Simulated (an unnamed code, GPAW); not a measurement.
**1T-SnSTe monolayer in an electric field**

Aim: the dipole that a field along the normal induces in 1T-SnSTe monolayer.

Calculated with GPAW 26.7.0 and the unnamed code; unnamed-code plane waves; layer without images along its normal, relaxation of atoms and in-plane cell; PAW set soft_1, in the first sound run; inputs show where later runs differ.

## Step 1: Set-up

The cell holds 3 atoms: 1 Te, 1 Sn and 1 S. Cell: a = 3.742 Å, b = 3.742 Å, c = 18.431 Å, α = 90.0°, β = 90.0°, γ = 120.0°. Vacuum lies along c.

## Step 2: Relaxing the atoms

The atoms are relaxed first, since the surface dipole, and with it the work function, follows the positions of the outer layers.

File input.yaml:

```yaml
crystal:
  lattice:
    - [3.7422765, 0.0, 0.0]
    - [-1.87113825, 3.240906517, 0.0]
    - [0.0, 0.0, 18.4305228466]
  atoms:
    - { symbol: Te, position: [0.6666666667, 0.3333333333, 0.4340625639] }
    - { symbol: Sn, position: [0.0, 0.0, 0.5174077663] }
    - { symbol: S, position: [0.3333333333, 0.6666666667, 0.5659374361] }
  periodic: [true, true, false]
kpoints:
  mp_grid: { grid: [9, 9, 1] }
hamiltonian:
  xc: pbe
  pseudopotentials: { kind: paw, paw: { folder: soft_1 } }
scf:
  occupations: { method: fermi_dirac, width: 0.05 }
relax:
  f_tol: 0.01
  max_steps: 90
  cell: {}
```

Launch:

```console
dft run input.yaml --threads 4 --pin off --max-ram 8192MiB --backend cpu --events-out ev --progress --plain --runs-dir out
```

Numbers of over 12 decimals in the logs are rounded to 6 here.

The program printed:

```text
Warning: crystal.periodic: the lattice vector that does not repeat stood 0.000° off the slab's normal, 18.431 Å along it as the deck builds it. The run solves the slab on a vector along the normal, 28.661 Å long, with every atom where it was (on the deck's vector they left 16.00 Å outside them, and the widest stretch free of ions among them is 1.54 Å). A fractional position that the run reports is one of the run's ce [...]
crystal.periodic: the lattice vector that does not repeat stood 0.000° off the slab's normal, 18.431 Å along it as the deck builds it. The run solves the slab on a vector along the normal, 28.661 Å long, with every atom where it was (on the deck's vector they left 16.00 Å outside them, and the widest stretch free of ions among them is 1.54 Å). A fractional position that the run reports is one of the run's cell, which [...]
Engine: dft, aarch64-unknown-linux-gnu
Pseudopotentials: kind: paw
Pseudopotential: Te, paw, valence charge 16, recommended cutoff 420 eV (normal), soft_1/Te.paw
Pseudopotential: Sn, paw, valence charge 14, recommended cutoff 420 eV (normal), soft_1/Sn.paw
Pseudopotential: S, paw, valence charge 6, recommended cutoff 420 eV (normal), soft_1/S.paw
Functional definition: PBE
  parameter kappa = 0.804
  parameter beta = 0.066725
  exchange = pbe_x(kappa = kappa, mu = beta*pi^2/3)
  correlation = pbe_c(beta = beta)
Crystal: 3 atoms, lattice volume = 347.612 Å³
Basis set: ecut = 420 eV, 6827 PW (Γ), exchange–correlation on 54×54×384 points (8 copies of the dense FFT grid, shifted against one another)
Bands: 22, of which v1, the nominal top of the filled ones, is band 18 counted from 1 (17 counted from 0)
Symmetry: 6 space group operations
Space group: P3m1 (ITA 156), of the structure as read, at distance tolerance 7.0e-5 Å
k-points: 12 of 81 (time reversal used)
Non-local potential: Te, projectors of the file, l = 0: 2, l = 1: 2, l = 2: 2, l = 3: 1
Non-local potential: Sn, projectors of the file, l = 0: 2, l = 1: 2, l = 2: 2, l = 3: 1
Non-local potential: S, projectors of the file, l = 0: 2, l = 1: 2, l = 2: 1
PAW form: soft (Blöchl's): semilocal exchange-correlation on the pseudo side does not see the compensation charge
PAW one-centre angular grid: Te, 590 points (default); XC on 64 Gauss nodes
PAW one-centre angular grid: Sn, 590 points (default); XC on 64 Gauss nodes
PAW one-centre angular grid: S, 110 points (default); XC on 64 Gauss nodes
Initial density: superposition of atomic densities (neutral atoms: chi_scale 0, normalization atom)
Initial wavefunctions: pseudopotential atomic-orbital guess
Functional: x = pbe(κ = 0.804, μ = 0.219515), c = pbe(β = 0.066725)
SCF iter   1: F=—  HF=-13904.581861 eV  |F-HF|=—  |Δ(HF+E_count)|=         —  Δρ=1.84e-2  dr2=1.60e0  ethr=3.10e-3  ⟨swp⟩=19.2  Hψ=2639  notcnv=0
preconditioner: auto → none  [insulator: Δε(μ)=0.930 eV  Ē_g=16.081 eV  σ=0.050 eV  W_gap=1.00  n_scr=16 (ndim 8)  ℏωp=10.2 eV  f_vac=0.768  D(μ)=0.00/eV (n_scr^D=0)  ε∞_Penn≈1.4]
SCF iter   2: F=—  HF=-13904.102632 eV  |F-HF|=—  |Δ(HF+E_count)|=   4.79e-1  Δρ=7.02e-3  dr2=1.09e-1  ethr=3.10e-3  ⟨swp⟩=4.8  Hψ=746  notcnv=0
SCF iter   3: F=—  HF=-13904.102458 eV  |F-HF|=—  |Δ(HF+E_count)|=   1.75e-4  Δρ=3.28e-3  dr2=4.17e-2  ethr=3.04e-4  ⟨swp⟩=5.5  Hψ=719  notcnv=0
SCF iter   4: F=—  HF=-13904.144471 eV  |F-HF|=—  |Δ(HF+E_count)|=   4.20e-2  Δρ=2.64e-3  dr2=3.75e-1  ethr=1.16e-4  ⟨swp⟩=6.6  Hψ=934  notcnv=0  recentre
SCF iter   5: F=—  HF=-13904.101481 eV  |F-HF|=—  |Δ(HF+E_count)|=   4.30e-2  Δρ=5.59e-4  dr2=4.65e-3  ethr=1.16e-4  ⟨swp⟩=5.7  Hψ=777  notcnv=0  defer=1
SCF iter   6: F=—  HF=-13904.101120 eV  |F-HF|=—  |Δ(HF+E_count)|=   3.61e-4  Δρ=2.20e-4  dr2=1.10e-4  ethr=1.29e-5  ⟨swp⟩=2.9  Hψ=466  notcnv=0
SCF iter   7: F=—  HF=-13904.101140 eV  |F-HF|=—  |Δ(HF+E_count)|=   2.01e-5  Δρ=7.38e-5  dr2=2.17e-5  ethr=3.06e-7  ⟨swp⟩=3.4  Hψ=638  notcnv=0
SCF iter   8: F=—  HF=-13904.101202 eV  |F-HF|=—  |Δ(HF+E_count)|=   6.12e-5  Δρ=2.46e-5  dr2=1.01e-6  ethr=6.02e-8  ⟨swp⟩=3.2  Hψ=506  notcnv=0
SCF iter   9: F=-13904.101202 eV  HF=-13904.101202 eV  |F-HF|=3.82e-10  |Δ(HF+E_count)|=   6.13e-7  Δρ=3.26e-6  dr2=3.44e-8  ethr=2.78e-10  ⟨swp⟩=6.5  Hψ=1776  notcnv=0
SCF 1 converged in 9 iterations: F = -13904.101202 eV  dr2 = 3.44e-8
  greatest PAW one-centre occupation: 0.998 electrons in one spin orbital (limit 2), on the Te atom at site 0 (counted from 0), in its partial waves of l = 2
relax step   1: F+E_penalty+E_count = -13904.10120217 eV  Δ(F+E_penalty+E_count) = +0.000e0 eV  max|allowed force component| = 5.661e0 eV/Å  Δτ_max = 0.0000 Å  P = +21.755 N/m  Ω = 347.612 Å³  fix = [c, alpha, beta]  reactions: c +0.000 N/m  (9 SCF iters, dr2 threshold 1.00e-7 eV, accepted)
Crystal: 3 atoms, lattice volume = 355.731 Å³
Basis set: ecut = 420 eV, 7007 PW (Γ), exchange–correlation on 54×54×384 points (8 copies of the dense FFT grid, shifted against one another)
Initial density: handed on by an earlier stage of this run
Initial wavefunctions: those handed on with the density
iter 1 solved again at ethr=3.33e-4 eV; its pass at ethr=3.10e-3 eV (dr2=1.20e-1 eV) is discarded
SCF iter   1: F=—  HF=-13905.930432 eV  |F-HF|=—  |Δ(HF+E_count)|=         —  Δρ=4.87e-3  dr2=1.18e-1  ethr=3.33e-4  ⟨swp⟩=2.4  Hψ=2405  notcnv=0
preconditioner: auto → LDOS  [metal: Δε(μ)=0.079 eV  Ē_g=9.500 eV  σ=0.050 eV  W_gap=0.33  n_scr=16 (ndim 8)  ℏωp=7.9 eV  f_vac=0.762  D(μ)=1.44/eV (n_scr^D=6)  β→1.0]
SCF iter   2: F=—  HF=-13905.934147 eV  |F-HF|=—  |Δ(HF+E_count)|=   3.72e-3  Δρ=3.24e-3  dr2=8.91e-2  ethr=3.28e-4  ⟨swp⟩=5.9  Hψ=851  notcnv=0
SCF iter   3: F=—  HF=-13905.909260 eV  |F-HF|=—  |Δ(HF+E_count)|=   2.49e-2  Δρ=6.96e-4  dr2=2.55e-3  ethr=2.48e-4  ⟨swp⟩=5.0  Hψ=639  notcnv=0
SCF iter   4: F=—  HF=-13905.909119 eV  |F-HF|=—  |Δ(HF+E_count)|=   1.41e-4  Δρ=1.54e-4  dr2=1.23e-4  ethr=7.09e-6  ⟨swp⟩=3.8  Hψ=640  notcnv=0
SCF iter   5: F=—  HF=-13905.909205 eV  |F-HF|=—  |Δ(HF+E_count)|=   8.59e-5  Δρ=5.75e-5  dr2=1.20e-5  ethr=3.41e-7  ⟨swp⟩=3.6  Hψ=618  notcnv=0
SCF iter   6: F=—  HF=-13905.909205 eV  |F-HF|=—  |Δ(HF+E_count)|=   4.65e-7  Δρ=1.54e-5  dr2=1.00e-6  ethr=3.34e-8  ⟨swp⟩=3.1  Hψ=554  notcnv=0
SCF iter   7: F=-13905.909206 eV  HF=-13905.909206 eV  |F-HF|=9.82e-8  |Δ(HF+E_count)|=   5.70e-7  Δρ=3.78e-6  dr2=9.37e-8  ethr=8.33e-10  ⟨swp⟩=8.2  Hψ=1397  notcnv=0
SCF 2 converged in 7 iterations: F = -13905.909206 eV  dr2 = 9.37e-8
[...]
SCF iter   4: F=—  HF=-13906.685077 eV  |F-HF|=—  |Δ(HF+E_count)|=   4.91e-4  Δρ=3.84e-4  dr2=6.26e-4  ethr=9.37e-6  ⟨swp⟩=3.0  Hψ=521  notcnv=0
SCF iter   5: F=—  HF=-13906.684884 eV  |F-HF|=—  |Δ(HF+E_count)|=   1.93e-4  Δρ=9.07e-5  dr2=2.68e-5  ethr=1.74e-6  ⟨swp⟩=2.9  Hψ=461  notcnv=0
SCF iter   6: F=—  HF=-13906.684922 eV  |F-HF|=—  |Δ(HF+E_count)|=   3.84e-5  Δρ=3.40e-5  dr2=6.52e-6  ethr=7.45e-8  ⟨swp⟩=3.9  Hψ=696  notcnv=0
SCF iter   7: F=—  HF=-13906.684921 eV  |F-HF|=—  |Δ(HF+E_count)|=   1.09e-6  Δρ=1.01e-5  dr2=4.91e-7  ethr=1.81e-8  ⟨swp⟩=2.4  Hψ=446  notcnv=0
SCF iter   8: F=-13906.684921 eV  HF=-13906.684921 eV  |F-HF|=4.55e-8  |Δ(HF+E_count)|=   1.61e-7  Δρ=3.39e-6  dr2=7.93e-8  ethr=8.33e-10  ⟨swp⟩=7.8  Hψ=1278  notcnv=0
SCF 3 converged in 8 iterations: F = -13906.684921 eV  dr2 = 7.93e-8
relax step   3: F+E_penalty+E_count = -13906.68492140 eV  Δ(F+E_penalty+E_count) = -7.757e-1 eV  max|allowed force component| = 1.264e0 eV/Å  Δτ_max = 0.1947 Å  P = +4.124 N/m  Ω = 356.985 Å³  energy of the carried Pulay correction = -3.072e-4 eV  fix = [c, alpha, beta]  reactions: c +0.000 N/m  (8 SCF iters, dr2 threshold 3.00e-7 eV, accepted)
[...]
relax step   4: F+E_penalty+E_count = -13906.79467548 eV  Δ(F+E_penalty+E_count) = -1.098e-1 eV  max|allowed force component| = 5.176e-1 eV/Å  Δτ_max = 0.2000 Å  P = +0.625 N/m  Ω = 360.328 Å³  energy of the carried Pulay correction = -4.148e-4 eV  fix = [c, alpha, beta]  reactions: c +0.000 N/m  (7 SCF iters, dr2 threshold 3.00e-7 eV, accepted)
[...]
relax step   5: F+E_penalty+E_count = -13906.83714627 eV  Δ(F+E_penalty+E_count) = -4.247e-2 eV  max|allowed force component| = 1.860e-1 eV/Å  Δτ_max = 0.1071 Å  P = +1.356 N/m  Ω = 363.274 Å³  energy of the carried Pulay correction = -5.087e-4 eV  fix = [c, alpha, beta]  reactions: c +0.000 N/m  (7 SCF iters, dr2 threshold 3.00e-7 eV, accepted)
[...]
relax step   6: F+E_penalty+E_count = -13906.85367314 eV  Δ(F+E_penalty+E_count) = -1.653e-2 eV  max|allowed force component| = 4.156e-2 eV/Å  Δτ_max = 0.0140 Å  P = +0.261 N/m  Ω = 372.741 Å³  energy of the carried Pulay correction = -8.055e-4 eV  fix = [c, alpha, beta]  reactions: c +0.000 N/m  (6 SCF iters, dr2 threshold 3.00e-7 eV, accepted)
[...]
relax step   7: F+E_penalty+E_count = -13906.85446296 eV  Δ(F+E_penalty+E_count) = -7.898e-4 eV  max|allowed force component| = 1.627e-2 eV/Å  Δτ_max = 0.0094 Å  P = +0.026 N/m  Ω = 375.656 Å³  energy of the carried Pulay correction = -8.954e-4 eV  fix = [c, alpha, beta]  reactions: c +0.000 N/m  (6 SCF iters, dr2 threshold 1.11e-7 eV, accepted)
[...]
relax step   8: F+E_penalty+E_count = -13906.85448530 eV  Δ(F+E_penalty+E_count) = -2.234e-5 eV  max|allowed force component| = 1.149e-2 eV/Å  Δτ_max = 0.0030 Å  P = -0.008 N/m  Ω = 375.646 Å³  energy of the carried Pulay correction = -8.950e-4 eV  fix = [c, alpha, beta]  reactions: c -0.000 N/m  (5 SCF iters, dr2 threshold 1.65e-8 eV, accepted)
[...]
relax step   9: F+E_penalty+E_count = -13906.85449372 eV  Δ(F+E_penalty+E_count) = -8.415e-6 eV  max|allowed force component| = 6.895e-4 eV/Å  Δτ_max = 0.0010 Å  P = -0.000 N/m  Ω = 375.650 Å³  energy of the carried Pulay correction = -8.952e-4 eV  fix = [c, alpha, beta]  reactions: c -0.000 N/m  (5 SCF iters, dr2 threshold 8.25e-9 eV, accepted)
Initial wavefunctions: pseudopotential atomic-orbital guess (no wavefunctions were taken with the density)
iter 1 solved again at ethr=3.40e-6 eV; its pass at ethr=3.10e-3 eV (dr2=1.22e-3 eV) is discarded
SCF iter   1: F=—  HF=-13906.854573 eV  |F-HF|=—  |Δ(HF+E_count)|=         —  Δρ=5.42e-5  dr2=1.01e-6  ethr=3.40e-6  ⟨swp⟩=4.7  Hψ=3154  notcnv=0
eigensolver tolerance schedule: the retry pair's looser diagonalisation over-reported the residual by 1215.81 of it (diagonalisation noise at an unbounded share of the residual, at the tolerance the schedule requests for it); recorded, not acted on — ethr = c·dr2/N_el stays at c = 1.0e-1
preconditioner: auto → LDOS  [insulator: Δε(μ)=0.283 eV  Ē_g=8.579 eV  σ=0.050 eV  W_gap=0.70  n_scr=16 (ndim 8)  ℏωp=7.7 eV  f_vac=0.747  D(μ)=0.81/eV (n_scr^D=4)  ε∞_Penn≈1.8  β→1.0]
SCF iter   2: F=—  HF=-13906.855172 eV  |F-HF|=—  |Δ(HF+E_count)|=   5.99e-4  Δρ=1.23e-5  dr2=5.78e-7  ethr=2.80e-9  ⟨swp⟩=5.0  Hψ=865  notcnv=0
SCF iter   3: F=—  HF=-13906.855167 eV  |F-HF|=—  |Δ(HF+E_count)|=   5.40e-6  Δρ=3.66e-6  dr2=1.90e-7  ethr=1.61e-9  ⟨swp⟩=2.3  Hψ=489  notcnv=0
SCF iter   4: F=—  HF=-13906.855171 eV  |F-HF|=—  |Δ(HF+E_count)|=   4.12e-6  Δρ=1.28e-6  dr2=1.93e-8  ethr=5.27e-10  ⟨swp⟩=2.8  Hψ=386  notcnv=0
SCF iter   5: F=—  HF=-13906.855172 eV  |F-HF|=—  |Δ(HF+E_count)|=   8.23e-7  Δρ=3.44e-7  dr2=4.56e-10  ethr=5.37e-11  ⟨swp⟩=3.3  Hψ=504  notcnv=0
SCF iter   6: F=—  HF=-13906.855172 eV  |F-HF|=—  |Δ(HF+E_count)|=   1.57e-7  Δρ=8.25e-8  dr2=3.86e-11  ethr=1.27e-12  ⟨swp⟩=2.9  Hψ=545  notcnv=0
SCF iter   7: F=-13906.855172 eV  HF=-13906.855172 eV  |F-HF|=1.66e-9  |Δ(HF+E_count)|=   2.10e-8  Δρ=2.21e-8  dr2=2.04e-12  ethr=1.00e-12  ⟨swp⟩=10.2  Hψ=1682  notcnv=0
SCF 10 converged in 7 iterations: F = -13906.855172 eV  dr2 = 2.04e-12
relax step  10: F+E_penalty+E_count = -13906.85517218 eV  Δ(F+E_penalty+E_count) = -6.785e-4 eV  max|allowed force component| = 6.167e-4 eV/Å  Δτ_max = 0.0000 Å  P = -0.004 N/m  Ω = 375.650 Å³  fix = [c, alpha, beta]  reactions: c -0.000 N/m  stress off target by 4.38e-3 N/m on what of the cell is left free  SCF on the basis re-selected at this cell (its energy is not comparable with the rows above)  (7 SCF iters)
basis re-selected at this cell: Δ(F+E_penalty+E_count) = -6.785e-4 eV, ΔP = -0.004 N/m vs the last step (what re-selecting the basis moved, of the pressure what is left beyond the Pulay correction that the steps carried, after the strain that the cell walked since its last selection, with what the two solves' SCF thresholds leave and, on support functions, any second-order correction that the steps lacked; it is no m [...]
SCF converged after 7 iterations
Free energy (F): -13906.855172 eV
Harris-Foulkes:  -13906.855172 eV  (|F-HF|=1.66e-9)
Internal energy: -13906.848281 eV  (E = F + TS)
E sigma→0 (E₀):  -13906.851727 eV
Entropy (-TS):   -0.006891 eV (-2.297 meV/atom)
Fermi energy:    -5.160668 eV
--- Per-component energies (eV) ---
  E_band       = -855.498099
  E_kinetic    = 443.577496
  E_local      = -52967.501502  (includes V_loc(G=0)·N_el)
  E_nonlocal   = 245.274311
  E_hartree    = 26208.241697
  E_xc         = -335.250219
  E_vxc        = -262.294998  (∫ρ·V_xc dr)
  E_paw        = -9650.519205  (= ΣΔE_a)
  E_vpaw       = -731.037248  (= ΣTr[D̂ρ^β])
  E_aug_tail   = 0.000387  (compensation charges beyond the density's cutoff)
  E_ewald      = 22149.328754
  E_smearing   = -0.006891  (= −TS)
  E_closure    = 0.000000  (closes the sum)
  Σ components = -13906.855172   (vs F -13906.855172, Δ=0.00e0)
--- Forces (eV/Å), atoms counted from 1 ---
  atom   1  Te     0.00000000     0.00000000     0.00050730
  atom   2  Sn    -0.00000000     0.00000000    -0.00061667
  atom   3  S      0.00000000     0.00000000     0.00010945
  max |Σ_I F_I| component: 8.09e-8 eV/Å
--- 2D stress c σ (N/m, compression-positive) ---
       -0.004378       0.000000       0.000000
       -0.000000      -0.004378       0.000000
        0.000000       0.000000      -0.000000
  P = ½ c Tr σ = -0.0044 N/m
--- Relaxed structure (9 steps of the walk, 9 accepted, 1 SCFs on fresh bases) ---
  F+E_penalty+E_count = -13906.85517218 eV   max|allowed force component| = 6.167e-4 eV/Å   (the final SCF, on the basis selected at the relaxed cell)
  cell:  # Å, volume = 375.6497 Å³
    - [3.890274, 5.477013118846642e-18, 0]
    - [-1.945137, 3.369076, 0]
    - [0, 0, 28.661046]
  atoms:
    - { symbol: Te, position: [0.666667, 0.333333, 0.264454] }
    - { symbol: Sn, position: [-1.5726383212587982e-18, 0, 0.330870] }
    - { symbol: S, position: [0.333333, 0.666667, 0.380447] }
```

Wall time 20 s (4 threads of Arm Neoverse V2, shared host); peak memory 0.68 GiB.

The steps of the relaxation:

| step | energy less that of the first step (eV) | largest force component (eV/Å) | volume (Å³) |
| --- | --- | --- | --- |
| 1 | 0.0000 | 5.6605 | 347.61 |
| 2 | -1.8080 | 3.6844 | 355.73 |
| 3 | -2.5837 | 1.2637 | 356.99 |
| 4 | -2.6935 | 0.5176 | 360.33 |
| 5 | -2.7359 | 0.1860 | 363.27 |
| 6 | -2.7525 | 0.0416 | 372.74 |
| 7 | -2.7533 | 0.0163 | 375.66 |
| 8 | -2.7533 | 0.0115 | 375.65 |
| 9 | -2.7533 | 0.0007 | 375.65 |
| 10* | -2.7540 | 0.0006 | 375.65 |

Relaxation steps marked * repeat the geometry before them on a plane-wave basis chosen anew for their cell, so energy and pressure can jump there.

Forces are held to the 6 operations that the run works with; a distortion that breaks them can't arise in this run.

| cell as run | before | after | change |
| --- | --- | --- | --- |
| a (Å) | 3.742 | 3.890 | +4.0 % |
| b (Å) | 3.742 | 3.890 | +4.0 % |

The atoms that moved most (Å, along periodic axes as changes of fractional coordinates times the final cell, across vacuum about the mean position):

| atom | dx | dy | dz | length |
| --- | --- | --- | --- | --- |
| S3 | 0.000 | 0.000 | 0.473 | 0.473 |
| Te1 | 0.000 | 0.000 | -0.420 | 0.420 |
| Sn2 | 0.000 | 0.000 | -0.053 | 0.053 |

Final coordinates:

```
Te Sn S
1.0
     3.89027    0.00000    0.00000
    -1.94514    3.36908    0.00000
     0.00000    0.00000   28.66105
Te Sn S
1 1 1
Direct
  0.66667 0.33333 0.26445
  0.00000 0.00000 0.33087
  0.33333 0.66667 0.38045
```

Numbers from this step:

| Quantity | Value |
| --- | --- |
| free energy | -13906.8552 eV |
| smearing term TS | 0.006891 eV |
| symmetry operations | 6 |

The relaxation lowered the energy of the cell by 2.75 eV.

(Continued in part 2 of 2.)

[Logs are printed without paths, hosts, clocks, repeated set-up lines and the standing remarks that a program may print on its own settings, such as how far it seeks lower states.]

[Hosts, paths, dates, database ids (printed as entryN), source tags and the programs' standing remarks are cut or masked in the printed files.]
